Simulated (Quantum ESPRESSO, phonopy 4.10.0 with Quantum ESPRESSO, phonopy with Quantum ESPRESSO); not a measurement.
# WSe2, 2 layers: zone-centre modes from displaced atoms

Is this structure of WSe2, 2 layers stable at the zone centre?

Method: DFT LDA, plane waves, GBRV ultrasoft pseudopotentials (first level), in Quantum ESPRESSO 7.5.

Most raw output is cut from this account.

### Step 1. The structure

The cell holds 6 atoms: 2 W and 4 Se. Cell: a = 3.280 Å, b = 3.280 Å, c = 24.840 Å, α = 90.0°, β = 90.0°, γ = 120.0°. Vacuum lies along c.

Structure file:

```
W Se
1.0
     1.64000   -2.84056    0.00000
     1.64000    2.84056    0.00000
     0.00000    0.00000   24.84000
W Se
2 4
Direct
  0.33333 0.66667 0.36957
  0.66667 0.33333 0.63043
  0.66667 0.33333 0.43720
  0.66667 0.33333 0.30193
  0.33333 0.66667 0.69807
  0.33333 0.66667 0.56280
```

### Step 2. Relaxing the cell, Quantum ESPRESSO LDA

A level has its own equilibrium cell, which is sought here; levels that aren't relaxed below take the first one's cell. Plane waves with GBRV ultrasoft potentials: the basis doesn't move with the atoms and converges with the cutoff.

relax.py reads:

```python
import os
import numpy as np
from ase.io import read, write
from ase.calculators.espresso import Espresso, EspressoProfile
from ase.constraints import FixSymmetry
from ase.optimize import BFGS
from ase.filters import FrechetCellFilter

def calculator(label):
    return Espresso(profile=EspressoProfile(command='mpirun -n 4 pw.x -nk 4', pseudo_dir=os.path.abspath('pseudo')), directory=label,
                    pseudopotentials={'W': 'W.upf', 'Se': 'Se.upf'}, kpts=(9, 9, 1),
                    input_data=dict(ecutwfc=54.0, ecutrho=324.0, occupations='smearing', smearing='gaussian', degauss=0.002, conv_thr=1e-10,
                                    mixing_beta=0.7, electron_maxstep=200, tprnfor=True, tstress=True))

atoms = read('POSCAR')
atoms.set_constraint(FixSymmetry(atoms, symprec=1e-3))
atoms.calc = calculator('relax')
opt = BFGS(FrechetCellFilter(atoms, mask=[1, 1, 0, 0, 0, 1]), trajectory='relax.traj')
if not opt.run(fmax=0.002, steps=80):
    raise RuntimeError('relaxation not converged')
print('cell', atoms.cell.cellpar().round(4), 'volume per atom', round(atoms.get_volume() / len(atoms), 4))
```

POSCAR reads:

```
W  Se
 1.0000000000000000
     1.6399999999999999   -2.8405633244129582    0.0000000000000000
     1.6399999999999999    2.8405633244129582    0.0000000000000000
     0.0000000000000000    0.0000000000000000   24.8399999999999999
 W   Se 
   2   4
Direct
  0.3333333333333333  0.6666666666666666  0.3695652173913043
  0.6666666666666666  0.3333333333333333  0.6304347826086957
  0.6666666666666666  0.3333333333333333  0.4371980676328502
  0.6666666666666666  0.3333333333333333  0.3019323671497585
  0.3333333333333333  0.6666666666666666  0.6980676328502415
  0.3333333333333333  0.6666666666666666  0.5628019323671498
```

Started as:

```console
> python relax.py
```

The job ended after 13 min (4 MPI ranks of Arm Neoverse V1, shared host; 51 min of CPU time).

Relaxation path:

```csv
step,energy less that of the first step (eV),largest force (eV/Å),volume (Å³)
1,0.0000,0.4426,231.44
2,-0.0132,0.3025,230.94
3,-0.0296,0.0903,229.32
4,-0.0304,0.0808,229.16
5,-0.0345,0.0938,227.43
6,-0.0349,0.0526,227.08
7,-0.0350,0.0146,226.90
8,-0.0351,0.0135,226.91
9,-0.0351,0.0315,226.96
10,-0.0352,0.0505,227.02
11,-0.0355,0.0792,227.12
12,-0.0358,0.0933,227.22
13,-0.0361,0.0708,227.24
14,-0.0363,0.0250,227.17
15,-0.0363,0.0017,227.10
```

```csv
cell as run,before,after,change
a (Å),3.280,3.249,-0.9 %
b (Å),3.280,3.249,-0.9 %
```

The atoms that moved most (Å, along periodic axes as changes of fractional coordinates times the final cell, across vacuum about the mean position):

```csv
atom,dx,dy,dz,length
Se4,0.000,0.000,0.055,0.055
Se5,0.000,0.000,-0.055,0.055
W1,0.000,0.000,0.042,0.042
W2,0.000,0.000,-0.042,0.042
Se6,0.000,0.000,-0.032,0.032
Se3,0.000,0.000,0.032,0.032
```

The relaxed structure:

```cif
data_structure
_symmetry_space_group_name_H-M 'P 1'
_symmetry_Int_Tables_number 1
_cell_length_a 3.2492
_cell_length_b 3.2492
_cell_length_c 24.8400
_cell_angle_alpha 90.000
_cell_angle_beta 90.000
_cell_angle_gamma 120.000
_cell_volume 227.10
loop_
_atom_site_label
_atom_site_type_symbol
_atom_site_fract_x
_atom_site_fract_y
_atom_site_fract_z
_atom_site_occupancy
W1 W 0.33333 0.66667 0.37124 1
W2 W 0.66667 0.33333 0.62876 1
Se3 Se 0.66667 0.33333 0.43848 1
Se4 Se 0.66667 0.33333 0.30415 1
Se5 Se 0.33333 0.66667 0.69585 1
Se6 Se 0.33333 0.66667 0.56152 1
```

Worked out from the results:

- area per atom: 1.524 Å²

The cutoff is raised for this step, since the stress converges more slowly than the forces and a low one would shrink the cell.

### Step 3. Displaced cells, Quantum ESPRESSO LDA (own cell)

At the zone centre all cells move alike, so single atoms of the unit cell are moved, by 0.02 Å along the few directions that symmetry leaves unlike. In this tall cell the chosen directions point almost along c, so the in-plane shifts are only some thousandths of an Å and the in-plane and shear modes carry more noise.

forces.py reads:

```python
import os
import numpy as np
from ase.io import read, write
from ase.calculators.espresso import Espresso, EspressoProfile
from glob import glob

def calculator(label):
    return Espresso(profile=EspressoProfile(command='mpirun -n 4 pw.x -nk 4', pseudo_dir=os.path.abspath('pseudo')), directory=label,
                    pseudopotentials={'W': 'W.upf', 'Se': 'Se.upf'}, kpts=(9, 9, 1),
                    input_data=dict(ecutwfc=40.0, ecutrho=240.0, occupations='smearing', smearing='gaussian', degauss=0.002, conv_thr=1e-10,
                                    mixing_beta=0.7, electron_maxstep=200, tprnfor=True, tstress=False))

forces = []
for name in sorted(glob('POSCAR-*')):
    atoms = read(name, format='vasp')
    atoms.calc = calculator(name.replace('POSCAR', 'disp'))
    forces.append(atoms.get_forces())
    print(name, 'energy', round(atoms.get_potential_energy(), 6), 'eV  largest force', round(float(abs(forces[-1]).max()), 5), 'eV/A', flush=True)
np.save('forces.npy', np.array(forces))
```

POSCAR reads:

```
W  Se
 1.0000000000000000
     1.6245792244451258   -2.8138537576598002    0.0000000000000000
     1.6245792244451258    2.8138537576598002    0.0000000000000000
     0.0000000000000000    0.0000000000000000   24.8399999999999963
 W   Se 
   2   4
Direct
  0.3333333333333334  0.6666666666666667  0.3712394000000000
  0.6666666666666666  0.3333333333333334  0.6287606000000000
  0.6666666666666666  0.3333333333333334  0.4384804000000000
  0.6666666666666666  0.3333333333333334  0.3041537000000000
  0.3333333333333334  0.6666666666666667  0.6958463000000000
  0.3333333333333334  0.6666666666666667  0.5615196000000000
```

displace.py reads:

```python
import phonopy
from phonopy.interface.calculator import read_crystal_structure, write_supercells_with_displacements

cell, info = read_crystal_structure('POSCAR', interface_mode='vasp')
ph = phonopy.Phonopy(cell, supercell_matrix=[1, 1, 1], primitive_matrix='P')
ph.generate_displacements(distance=0.02)
write_supercells_with_displacements('vasp', ph.supercell, ph.supercells_with_displacements)
ph.save('phonopy_disp.yaml')
print(len(ph.supercells_with_displacements), 'displaced supercells of', len(ph.supercell), 'atoms')
```

Started as:

```console
> python displace.py
> python forces.py
```

It took 8.5 min on 4 MPI ranks.

The largest force components lie between 0.32 and 0.60 eV/Å. The forces are taken at 40 Ry, well under the cutoff of the relaxation, so they carry a larger basis error.

### Step 4. Force constants by phonopy, Quantum ESPRESSO LDA (own cell)

Forces over shifts give the constants, symmetry fills in the rest, and the drift of the forces is removed so that the acoustic modes vanish at Γ.

phonons.py reads:

```python
import numpy as np
import phonopy

ph = phonopy.load('phonopy_disp.yaml', produce_fc=False, is_nac=False)
f = np.load('forces.npy')
ph.forces = f - f.mean(axis=1, keepdims=True)
ph.produce_force_constants()
ph.symmetrize_force_constants()
ph.run_qpoints([[0, 0, 0]])
print('THz', np.round(ph.qpoints.frequencies[0], 3))
ph.set_irreps([0, 0, 0], degeneracy_tolerance=0.05)
ph.show_irreps()
```

Started as:

```console
> python phonons.py
```

Numbers from this step:

| Property | Result |
| --- | --- |
| highest optical zone-centre mode (no LO-TO term) | 312.0 cm⁻¹ |
| lowest optical zone-centre mode | 18.01 cm⁻¹ |

No LO-TO term; unit eigenvectors of the mass-weighted matrix. Modes at Γ, with each element's share of the kinetic energy:

```csv
mode,frequency (cm⁻¹),W %,Se %
1,0.0,54,46
2,0.0,54,46
3,0.0,54,46
4,18.0,54,46
5,18.0,54,46
6,27.7,54,46
7,175.6,0,100
8,175.6,0,100
9,176.5,0,100
10,176.5,0,100
11,249.7,46,54
12,249.7,46,54
13,249.8,46,54
14,249.8,46,54
15,251.0,0,100
16,252.4,0,100
17,311.4,46,54
18,312.0,46,54
```

Displacements in mode 4 (18.0 cm⁻¹), the largest set to 1:
```
W1   0.99 -0.11  0.00
W2  -0.99  0.11  0.00
Se3  0.97 -0.11  0.00
Se4  1.00 -0.11  0.00
Se5 -1.00  0.11  0.00
Se6 -0.97  0.11  0.00
```

Displacements in mode 18 (312.0 cm⁻¹), the largest set to 1:
```
W1   0.00  0.00 -0.84
W2   0.00  0.00  0.84
Se3  0.00  0.00  0.97
Se4  0.00  0.00  1.00
Se5  0.00  0.00 -1.00
Se6  0.00  0.00 -0.97
```

The lowest optical mode at Γ lies at 18 cm⁻¹. The 3 lowest optical modes, in which whole layers slide or breathe, lie at 18 and 28 cm⁻¹.

### Step 5. The level's own cell, Quantum ESPRESSO PBEsol

The potential files change with the level, under the same file names as before.

This step: DFT PBEsol, plane waves, GBRV ultrasoft pseudopotentials (Quantum ESPRESSO 7.5).

relax.py is that of step 2.

POSCAR is that of step 3.

Started as:

```console
> python relax.py
```

The job ended after 14 min (4 MPI ranks).

Step by step:

```csv
step,energy less that of the first step (eV),largest force (eV/Å),volume (Å³)
1,0.0000,0.2867,227.10
2,-0.0057,0.1941,227.45
3,-0.0131,0.0760,228.54
4,-0.0137,0.0892,228.75
5,-0.0166,0.1069,230.08
6,-0.0173,0.0672,230.54
7,-0.0175,0.0286,230.64
8,-0.0176,0.0322,230.61
9,-0.0178,0.0449,230.53
10,-0.0181,0.0739,230.41
11,-0.0189,0.1120,230.21
12,-0.0203,0.1319,230.00
13,-0.0219,0.1011,229.90
14,-0.0226,0.0360,230.00
15,-0.0227,0.0079,230.08
16,-0.0227,0.0014,230.10
```

```csv
cell as run,before,after,change
a (Å),3.249,3.271,+0.7 %
b (Å),3.249,3.271,+0.7 %
```

The atoms that moved most (Å, along periodic axes as changes of fractional coordinates times the final cell, across vacuum about the mean position):

```csv
atom,dx,dy,dz,length
Se4,0.000,0.000,-0.110,0.110
Se5,0.000,0.000,0.110,0.110
W2,0.000,0.000,0.102,0.102
W1,0.000,0.000,-0.102,0.102
Se3,0.000,0.000,-0.096,0.096
Se6,0.000,0.000,0.096,0.096
```

Final coordinates:

```
CELL_PARAMETERS angstrom
1.63527 -2.83237 0.00000
1.63527 2.83237 0.00000
0.00000 0.00000 24.84000
ATOMIC_POSITIONS crystal
W 0.33333 0.66667 0.36712
W 0.66667 0.33333 0.63288
Se 0.66667 0.33333 0.43460
Se 0.66667 0.33333 0.29973
Se 0.33333 0.66667 0.70027
Se 0.33333 0.66667 0.56540
```

Worked out from the results:

| Property | Result |
| --- | --- |
| area per atom | 1.544 Å² |

The cutoff is raised for this step, since the stress converges more slowly than the forces and a low one would shrink the cell.

### Step 6. Forces on displaced atoms, Quantum ESPRESSO PBEsol (own cell)

In this tall cell the chosen directions point almost along c, so the in-plane shifts are only some thousandths of an Å and the in-plane and shear modes carry more noise.

forces.py is that of step 3.

POSCAR reads:

```
W  Se
 1.0000000000000000
     1.6352707683225796   -2.8323720548669029    0.0000000000000000
     1.6352707683225796    2.8323720548669029    0.0000000000000000
     0.0000000000000000    0.0000000000000000   24.8399999999999963
 W   Se 
   2   4
Direct
  0.3333333333333332  0.6666666666666665  0.3671163000000000
  0.6666666666666666  0.3333333333333333  0.6328837000000000
  0.6666666666666666  0.3333333333333333  0.4345968000000000
  0.6666666666666666  0.3333333333333333  0.2997285000000000
  0.3333333333333332  0.6666666666666665  0.7002714999999999
  0.3333333333333332  0.6666666666666665  0.5654032000000000
```

displace.py is that of step 3.

Started as:

```console
> python displace.py
> python forces.py
```

Elapsed: 8.7 min, on 4 MPI ranks; 35 min of CPU time.

The largest force components lie between 0.31 and 0.59 eV/Å. The forces are taken at 40 Ry, well under the cutoff of the relaxation, so they carry a larger basis error.

### Step 7. Force constants by phonopy, Quantum ESPRESSO PBEsol (own cell)

phonons.py is that of step 4.

Started as:

```console
> python phonons.py
```

Numbers from this step:

```
highest optical zone-centre mode (no LO-TO term) : 308.2 cm⁻¹
lowest optical zone-centre mode                  : 13.94 cm⁻¹
```

No LO-TO term; unit eigenvectors of the mass-weighted matrix. Modes at Γ, with each element's share of the kinetic energy:

```csv
mode,frequency (cm⁻¹),W %,Se %
1,0.0,54,46
2,0.0,54,46
3,0.0,54,46
4,13.9,54,46
5,13.9,54,46
6,20.2,54,46
7,173.4,0,100
8,173.4,0,100
9,173.9,0,100
10,173.9,0,100
11,246.6,46,54
12,246.6,46,54
13,246.6,46,54
14,246.6,46,54
15,248.1,0,100
16,248.6,0,100
17,308.0,46,54
18,308.2,46,54
```

Displacements in mode 5 (13.9 cm⁻¹), the largest set to 1:
```
W1   0.99  0.22  0.00
W2  -0.99 -0.22  0.00
Se3  0.98  0.21  0.00
Se4  1.00  0.22  0.00
Se5 -1.00 -0.22  0.00
Se6 -0.98 -0.21  0.00
```

Displacements in mode 10 (173.9 cm⁻¹), the largest set to 1:
```
W1   0.00  0.00  0.00
W2   0.00  0.00  0.00
Se3  1.00  0.02  0.00
Se4 -0.98 -0.02  0.00
Se5  0.98  0.02  0.00
Se6 -1.00 -0.02  0.00
```

The highest optical mode goes from 312 cm⁻¹ in the first level to 308 cm⁻¹, in a cell 1.3 % larger, which alone would push it that way. The 3 lowest optical modes, in which whole layers slide or breathe, lie at 14 and 20 cm⁻¹.

### Step 8. The two compared: Quantum ESPRESSO LDA GBRV ultrasoft 40 (own cell) and Quantum ESPRESSO PBEsol GBRV ultrasoft 40 (own cell)

Modes are matched by rank at each shared wavevector, so modes of unlike symmetry can be paired where their order differs.

Worked out from the results:

- root-mean-square difference: 3.67 cm⁻¹
- largest difference: 7.53 cm⁻¹

The 12 of 15 modes that differ most. Frequencies side by side:

```csv
q (reciprocal lattice),mode,Quantum ESPRESSO LDA GBRV ultrasoft 40 (own cell) (cm⁻¹),Quantum ESPRESSO PBEsol GBRV ultrasoft 40 (own cell) (cm⁻¹)
0 0 0,4,18.01,13.94
0 0 0,5,18.01,13.94
0 0 0,6,27.74,20.21
0 0 0,9,176.5,173.9
0 0 0,11,249.7,246.6
0 0 0,12,249.7,246.6
0 0 0,13,249.8,246.6
0 0 0,14,249.8,246.6
0 0 0,15,251,248.1
0 0 0,16,252.4,248.6
0 0 0,17,311.4,308
0 0 0,18,312,308.2
```

The largest difference on the solved modes is 7.5 cm⁻¹, 2.4 % of the first level's highest frequency, between 28 and 20 cm⁻¹ as paired by rank.

### Step 9. All levels side by side

Results and cost are set side by side.

Optical modes at the zone centre, no LO-TO term; the CPU times of displaced-cell rows hold their relaxation where they had one. Levels:

```csv
level,volume (Å³/atom),highest (cm⁻¹),median (cm⁻¹),lowest optical (cm⁻¹),imaginary modes,CPU time (s)
Quantum ESPRESSO LDA GBRV ultrasoft 40 (own cell),37.85,312,249.7,18,0,5109
Quantum ESPRESSO PBEsol GBRV ultrasoft 40 (own cell),38.35,308.2,246.6,13.9,0,5502
```

The highest mode spans 308.2 to 312.0 cm⁻¹ over the rows.

### Step 10. What came out

```
space group after relaxation                                                          : P-3m1
highest and lowest optical mode, Quantum ESPRESSO LDA GBRV ultrasoft 40 (own cell)    : 312 and 18 cm⁻¹
highest and lowest optical mode, Quantum ESPRESSO PBEsol GBRV ultrasoft 40 (own cell) : 308 and 14 cm⁻¹
highest optical zone-centre mode (no LO-TO term) (first level)                        : 312.0 cm⁻¹
```

With Quantum ESPRESSO LDA the optical modes of WSe2 at the zone centre run from 18 to 312 cm⁻¹, so it is stable at Γ. Each in its own relaxed cell, Quantum ESPRESSO PBEsol GBRV ultrasoft 40 misses Quantum ESPRESSO LDA GBRV ultrasoft 40 by 1.2 % of its highest frequency (root mean square). The rigid-layer modes lie at 18 and 28 cm⁻¹ with LDA; 14 and 20 cm⁻¹ with PBEsol. The shear modes among them rest on in-plane shifts of a few thousandths of an Å and are less sure than the breathing modes. Where modes are paired by rank, a crossing of modes can hide larger changes than these shares show. No row of the table has an imaginary mode at the zone centre; other wavevectors were not solved. These are harmonic frequencies at zero temperature: anharmonic shifts and linewidths and thermal expansion are left out. Spin-orbit coupling is left out, which can matter for the heavy elements here. The sheet is repeated along c with vacuum between and no cut of the Coulomb interaction. The slab follows the bulk's usual stacking. Volumes include the vacuum, so their changes are changes of area. Without a dispersion term the binding between layers is left to the functional's own error: LDA binds by chance, gradient-corrected functionals hardly bind.

[Host names and launcher messages were left out of these logs when they were recorded.]

[Logs are printed without paths, hosts, clocks, repeated set-up lines and the standing remarks that a program may print on its own settings, such as how far it seeks lower states.]

[Hosts, paths, dates, database ids (printed as entryN), source tags and the programs' standing remarks are cut or masked in the printed files.]
